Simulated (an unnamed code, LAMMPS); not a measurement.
# Glassy B2O3 (85 atoms) in motion, part 2 of 3

Wanted: a short trajectory of glassy B2O3 (85 atoms) with its pair distributions.

unnamed code; Kohn-Sham DFT, PBE, PAW (set soft_2), plane waves.

The cell: 34 B and 51 O. The quench rate of 10 K/ps is many orders above laboratory rates. The starting topology of bonds comes from the classical model. Sampling is at Γ alone, for a cell whose shortest periodic width is 10 Å.

So far. Step 3 (Single point at the start): The r.m.s. force component of 0.89 eV/Å sets the starting point.

### 4. Dynamics at 600 K

A Nosé–Hoover thermostat steers the temperature while disturbing the dynamics little. The time step is 1.0 fs.

input.yaml reads:

```yaml
crystal:
  lattice:
    - [10.2971, 0.0, 0.0]
    - [0.0, 10.2971, 0.0]
    - [0.0, 0.0, 10.2971]
  atoms:
    [... the 85 atom lines of step 3 ...]
kpoints:
  mp_grid: { grid: [1, 1, 1] }
hamiltonian:
  xc: pbe
scf:
  occupations: { method: fixed }
output:
  forces: true
md:
  timestep: 1.0
  n_steps: 488
  ensemble: nvt_nose_hoover
  temperature: 600
  initial_velocities: maxwell_boltzmann
  seed: 8536
```

Launch:

```bash
$ dft run input.yaml --threads 4 --pin off --max-ram 8192MiB --backend cpu --events-out ev --progress --plain --runs-dir out
```

Numbers of over 12 decimals in the logs are rounded to 6 here.

Output:

```text
Warning: md: disabling space-group detection — thermal motion breaks the input geometry's symmetry, so no spatial operation reduces the k-mesh or symmetrises the density; time reversal is kept, so that k and −k are solved as one point where they differ and the mesh holds both, and exact exchange and, on two spinor components, a DFT+U term hold to it where the run has them: [...]
[...]
Crystal: 85 atoms, lattice volume = 1091.804 Å³
Basis set: ecut = 420 eV, 21367 PW (Γ), exchange–correlation on 144×144×144 points (8 copies of the dense FFT grid, shifted against one another)
Bands: 289, of which v1, the nominal top of the filled ones, is band 204 counted from 1 (203 counted from 0)
Symmetry: 1 space group operations
k-points: 1
[...]
SCF iter   1: F=—  HF=-34301.482651 eV  |F-HF|=—  |Δ(HF+E_count)|=         —  Δρ=4.04e-3  dr2=1.43e-1  ethr=1.77e-3  ⟨swp⟩=6.0  Hψ=929  notcnv=0  defer=82
[...]
SCF iter   9: F=-34301.489584 eV  HF=-34301.489584 eV  |F-HF|=9.68e-9  |Δ(HF+E_count)|=   3.74e-8  Δρ=1.05e-6  dr2=1.42e-8  ethr=2.08e-11  ⟨swp⟩=4.0  Hψ=783  notcnv=0
SCF 1 converged in 9 iterations: F = -34301.489584 eV  dr2 = 1.42e-8
[...]
md step     0: t =     0.00 fs  T =   600.0 K  F+E_penalty+E_count = -34301.48958350 eV  E_kin = 6.514704 eV  conserved = -34294.97487956 eV  (9 SCF iters)
[... from here on, the SCF cycles and remarks between the steps are left out ...]
md step     1: t =     1.00 fs  T =   611.2 K  F+E_penalty+E_count = -34301.61135315 eV  E_kin = 6.635981 eV  conserved = -34294.97536932 eV  (8 SCF iters)
md step     2: t =     2.00 fs  T =   610.0 K  F+E_penalty+E_count = -34301.59747675 eV  E_kin = 6.623602 eV  conserved = -34294.97384743 eV  (8 SCF iters)
md step     3: t =     3.00 fs  T =   598.8 K  F+E_penalty+E_count = -34301.47269377 eV  E_kin = 6.502002 eV  conserved = -34294.97062125 eV  (8 SCF iters)
md step     4: t =     4.00 fs  T =   582.3 K  F+E_penalty+E_count = -34301.28865016 eV  E_kin = 6.322131 eV  conserved = -34294.96641031 eV  (8 SCF iters)
md step     5: t =     5.00 fs  T =   566.4 K  F+E_penalty+E_count = -34301.11213544 eV  E_kin = 6.149715 eV  conserved = -34294.96231018 eV  (5 SCF iters)
md step     6: t =     6.00 fs  T =   557.0 K  F+E_penalty+E_count = -34301.00776363 eV  E_kin = 6.048186 eV  conserved = -34294.95953303 eV  (4 SCF iters)
md step     7: t =     7.00 fs  T =   558.2 K  F+E_penalty+E_count = -34301.01921476 eV  E_kin = 6.060375 eV  conserved = -34294.95894573 eV  (4 SCF iters)
md step     8: t =     8.00 fs  T =   570.6 K  F+E_penalty+E_count = -34301.15594753 eV  E_kin = 6.195620 eV  conserved = -34294.96066698 eV  (4 SCF iters)
md step     9: t =     9.00 fs  T =   592.0 K  F+E_penalty+E_count = -34301.39132232 eV  E_kin = 6.427936 eV  conserved = -34294.96402787 eV  (4 SCF iters)
md step    10: t =    10.00 fs  T =   617.6 K  F+E_penalty+E_count = -34301.67264214 eV  E_kin = 6.705680 eV  conserved = -34294.96793321 eV  (8 SCF iters)
md step    11: t =    11.00 fs  T =   641.7 K  F+E_penalty+E_count = -34301.93792459 eV  E_kin = 6.967869 eV  conserved = -34294.97132985 eV  (4 SCF iters)
md step    12: t =    12.00 fs  T =   659.5 K  F+E_penalty+E_count = -34302.13249138 eV  E_kin = 7.160484 eV  conserved = -34294.97349948 eV  (4 SCF iters)
md step    13: t =    13.00 fs  T =   667.6 K  F+E_penalty+E_count = -34302.22071854 eV  E_kin = 7.248168 eV  conserved = -34294.97412476 eV  (4 SCF iters)
md step    14: t =    14.00 fs  T =   664.9 K  F+E_penalty+E_count = -34302.19144026 eV  E_kin = 7.219691 eV  conserved = -34294.97324695 eV  (4 SCF iters)
md step    15: t =    15.00 fs  T =   652.8 K  F+E_penalty+E_count = -34302.05757022 eV  E_kin = 7.087667 eV  conserved = -34294.97117284 eV  (4 SCF iters)
md step    16: t =    16.00 fs  T =   634.0 K  F+E_penalty+E_count = -34301.85149378 eV  E_kin = 6.884077 eV  conserved = -34294.96834317 eV  (4 SCF iters)
md step    17: t =    17.00 fs  T =   612.8 K  F+E_penalty+E_count = -34301.61807044 eV  E_kin = 6.653346 eV  conserved = -34294.96524086 eV  (4 SCF iters)
md step    18: t =    18.00 fs  T =   593.5 K  F+E_penalty+E_count = -34301.40662428 eV  E_kin = 6.444333 eV  conserved = -34294.96238134 eV  (4 SCF iters)
md step    19: t =    19.00 fs  T =   580.4 K  F+E_penalty+E_count = -34301.26243671 eV  E_kin = 6.301817 eV  conserved = -34294.96030715 eV  (4 SCF iters)
md step    20: t =    20.00 fs  T =   576.4 K  F+E_penalty+E_count = -34301.21811903 eV  E_kin = 6.257962 eV  conserved = -34294.95948465 eV  (9 SCF iters)
md step    21: t =    21.00 fs  T =   582.6 K  F+E_penalty+E_count = -34301.28641589 eV  E_kin = 6.325305 eV  conserved = -34294.96012502 eV  (4 SCF iters)
md step    22: t =    22.00 fs  T =   598.1 K  F+E_penalty+E_count = -34301.45719553 eV  E_kin = 6.493893 eV  conserved = -34294.96203142 eV  (4 SCF iters)
md step    23: t =    23.00 fs  T =   620.3 K  F+E_penalty+E_count = -34301.70079910 eV  E_kin = 6.734628 eV  conserved = -34294.96460664 eV  (4 SCF iters)
[...]
md step   481: t =   481.00 fs  T =   577.1 K  F+E_penalty+E_count = -34304.28032687 eV  E_kin = 6.265831 eV  conserved = -34294.97781026 eV  (4 SCF iters)
md step   482: t =   482.00 fs  T =   580.0 K  F+E_penalty+E_count = -34304.30387575 eV  E_kin = 6.297777 eV  conserved = -34294.97851335 eV  (4 SCF iters)
md step   483: t =   483.00 fs  T =   577.8 K  F+E_penalty+E_count = -34304.26982275 eV  E_kin = 6.273370 eV  conserved = -34294.97808484 eV  (4 SCF iters)
md step   484: t =   484.00 fs  T =   570.8 K  F+E_penalty+E_count = -34304.18374148 eV  E_kin = 6.197971 eV  conserved = -34294.97666178 eV  (4 SCF iters)
md step   485: t =   485.00 fs  T =   561.1 K  F+E_penalty+E_count = -34304.06698640 eV  E_kin = 6.092456 eV  conserved = -34294.97467352 eV  (4 SCF iters)
md step   486: t =   486.00 fs  T =   551.4 K  F+E_penalty+E_count = -34303.95009692 eV  E_kin = 5.986769 eV  conserved = -34294.97270933 eV  (3 SCF iters)
md step   487: t =   487.00 fs  T =   544.4 K  F+E_penalty+E_count = -34303.86372763 eV  E_kin = 5.911033 eV  conserved = -34294.97133667 eV  (3 SCF iters)
md step   488: t =   488.00 fs  T =   542.2 K  F+E_penalty+E_count = -34303.82978953 eV  E_kin = 5.886861 eV  conserved = -34294.97092734 eV  (8 SCF iters)
SCF converged after 8 iterations
Free energy (F): -34303.829790 eV
[...]
Internal energy: -34303.829790 eV  (E = F + TS)
E sigma→0 (E₀):  -34303.829790 eV
Fermi energy:    0.587666 eV
[...]
--- Forces (eV/Å), atoms counted from 1 ---
  atom   1  B     -0.40080102     0.04927063    -0.94057438
  atom   2  B      0.37498904    -0.17743176    -0.70331280
  atom   3  B      0.28788385    -0.28639901     0.33407042
  atom   4  B      1.07144583     0.56201906     1.16492794
  atom   5  B     -0.25519289    -0.13004853    -1.17431065
  atom   6  B     -0.23595590     0.99914381     0.59514602
  atom   7  B     -2.09925576     0.22016089    -1.91458290
  atom   8  B      0.40139320    -0.16121996     0.08219150
  atom   9  B      0.42866043     0.53504072     0.47085384
  atom  10  B     -1.18798531    -2.58763549     0.13053678
  atom  11  B      0.01237663    -0.21095070     0.63475248
  atom  12  B     -1.00281754    -0.42604174     0.83362090
  atom  13  B      1.04344688    -1.86864839    -0.21356091
  atom  14  B      1.35635163     1.45814601     0.54619688
[...]
atom  84  O      0.44395494     0.18694465    -0.42462710
  atom  85  O      1.68509432    -0.24697009     0.06003432
  max |Σ_I F_I| component: 7.98e-5 eV/Å
--- MD trajectory: 488 steps, t = 0.0 → 488.0 fs ---
  final state: T = 542.2 K   F+E_penalty+E_count = -34303.82978953 eV   E_kin = 5.886861 eV
  conserved energy: peak-to-peak 2.467e-2 eV (2.902e-4 eV/atom) over 488.0 fs
```

Wall time 29 min (4 threads of Arm Neoverse V2, shared host); peak memory 1.1 GiB.

The program notes that it switched symmetry off.

Rows from the run:

```
time (fs)  T (K)  potential (meV/atom)  conserved (meV/atom)
      0.0    600                   0.0                  0.00
     33.0    825                 -28.9                  0.06
     65.0    771                 -27.2                  0.17
     98.0    725                 -32.3                  0.06
    130.0    655                 -30.9                 -0.02
    163.0    583                 -24.6                  0.04
    195.0    616                 -30.5                  0.00
    228.0    640                 -35.6                 -0.03
    260.0    534                 -23.9                  0.05
    293.0    619                 -36.3                  0.00
    325.0    554                 -30.2                  0.01
    358.0    506                 -26.0                 -0.03
    390.0    538                 -30.7                  0.01
    423.0    564                 -34.1                 -0.03
    455.0    515                 -26.8                  0.02
    488.0    542                 -27.5                  0.05
```

Mean square displacement from the first frame to the last: B 0.33 Å², O 0.43 Å².

Mean square displacement against time lag:

```
time lag (fs)  B (Å²)  O (Å²)
          1.0  1.3e-4  1.0e-4
         11.0  0.0117  0.0112
         21.0  0.0261  0.0343
         31.0  0.0397  0.0644
         41.0  0.0533  0.0982
         51.0  0.0665   0.134
         61.0  0.0890   0.172
         71.0   0.115   0.211
         82.0   0.139   0.254
         92.0   0.159   0.289
        102.0   0.179   0.322
        112.0   0.199   0.350
        122.0   0.220   0.376
        132.0   0.236   0.400
        142.0   0.250   0.422
        152.0   0.264   0.443
        163.0   0.280   0.464
        173.0   0.293   0.480
        183.0   0.302   0.494
        193.0   0.309   0.506
        203.0   0.315   0.517
        213.0   0.323   0.527
        223.0   0.329   0.534
        233.0   0.332   0.538
        244.0   0.333   0.540
```

Over the second half of 488 fs the temperature averages 572 K with swings of 37 K r.m.s. The conserved energy stays within 0.29 meV/atom, peak to peak. From first frame to last O has the largest mean square displacement, 0.43 Å² at the end; the farthest move is 1.37 Å. The run spans 0.49 ps, too short for its means to be equilibrium values.

### 5. Distances and neighbours late in the run

The g(r) is a mean over the second half; what follows it is taken at the last frame.

Bonds before and after, by the cutoffs listed below:

```
pair  bonds before  bonds after  mean before (Å)  mean after (Å)  spread before (Å)  spread after (Å)
 O-B           102          102            1.401           1.390              0.022             0.039
```

Density 1.8 g/cm³, 12.84 Å³ an atom.

Mean of 14 frames. g(r), total and by pair (bins of 0.2 Å):

```
r (Å)  total   O-O    O-B   B-B
 1.20   0.04  0.00   0.08  0.00
 1.40   6.33  0.00  13.21  0.00
 1.60   0.01  0.00   0.02  0.00
 1.80   0.00  0.00   0.00  0.00
 2.00   0.00  0.00   0.00  0.00
 2.20   0.19  0.52   0.00  0.00
 2.40   1.91  4.93   0.03  0.79
 2.60   0.81  0.63   0.07  3.45
 2.80   0.49  0.33   0.32  1.39
 3.00   0.55  0.58   0.66  0.18
 3.20   0.83  0.72   1.06  0.40
 3.40   1.08  0.74   1.48  0.65
 3.60   1.41  0.81   2.04  0.80
 3.80   1.29  0.85   1.69  1.02
 4.00   0.91  1.01   0.76  1.10
 4.20   0.98  1.12   0.78  1.25
 4.40   1.08  1.35   0.80  1.31
 4.60   1.12  1.50   0.82  1.16
 4.80   1.05  1.23   0.85  1.24
 5.00   0.97  0.81   1.02  1.16
```

Bonds by pair of elements; cutoffs follow the first minimum of g(r), held within bounds set by covalent radii, and pairs that aren't listed don't count as bonded:

```
pair A-B  cutoff (Å)  bonds  mean length (Å)  spread (Å)  shortest (Å)  B about A  A about B
     O-B        1.83    102             1.39       0.039          1.31          2          3
```

How many atoms have how many bonded neighbours:

```
element  mean   2   3
      B     3   0  34
      O     2  51   0
```

Bond angles, per cent of each kind in bins of 5°:

```
angle (°)  O-B-O  B-O-B
  105–110    2.9    0.0
  110–115   20.6    0.0
  115–120   32.4    0.0
  120–125   24.5    2.0
  125–130   13.7    7.8
  130–135    5.9    7.8
  135–140    0.0   19.6
  140–145    0.0   11.8
  145–150    0.0   15.7
  150–155    0.0   17.6
  155–160    0.0    9.8
  160–165    0.0    2.0
  165–170    0.0    2.0
  170–175    0.0    2.0
  175–180    0.0    2.0
```

Bond angles (no mean is given where the spread exceeds 20°):

```
angle  count  mean (°)  spread (°)
O-B-O    102       120         5.7
B-O-B     51       145        11.7
```

Oxygen atoms by the number of network formers (Si, P, Ge, B, Al, As, Ga) bound to them:

```
network formers bound to O  O atoms  per cent
                         0        0         0
                         1        0         0
                         2       51       100
```

Network units: each former by its oxygen neighbours and how many of them bridge to another former:

```
former  O neighbours  bridging O  atoms
     B             3           3     34
```

Rings of the network by King's shortest-path rule, up to 12 atoms, one path for each pair of neighbours; H, halogens, alkali and alkaline-earth atoms are left out, and the last column divides by all other atoms, bonded or not:

```
ring size (atoms)  rings  per network atom
               10      1             0.012
               12      1             0.012
```

For some of the pairs, g(r) has its first main peak near 2.4 Å (O-O), 1.4 Å (O-B) and 2.6 Å (B-B). With the cutoffs above, all B atoms have 3 and all O atoms have 2 bonded neighbours. The O-B-O angle averages 120° with a spread of 6°. 100 % of the oxygens bridge two formers (B) and 0 % are non-bridging. The commonest B unit has 3 oxygens, 3 of them shared with other formers (34 of 34 atoms). Rings of 10 and 12 atoms are the most common (50 % each of those counted); sizes run from 10 to 12, where the search stops.

(Continued in part 3 of 3.)

[Logs are printed without paths, hosts, clocks, repeated set-up lines and the standing remarks that a program may print on its own settings, such as how far it seeks lower states.]

[Hosts, paths, dates, database ids (printed as entryN), source tags and the programs' standing remarks are cut or masked in the printed files.]
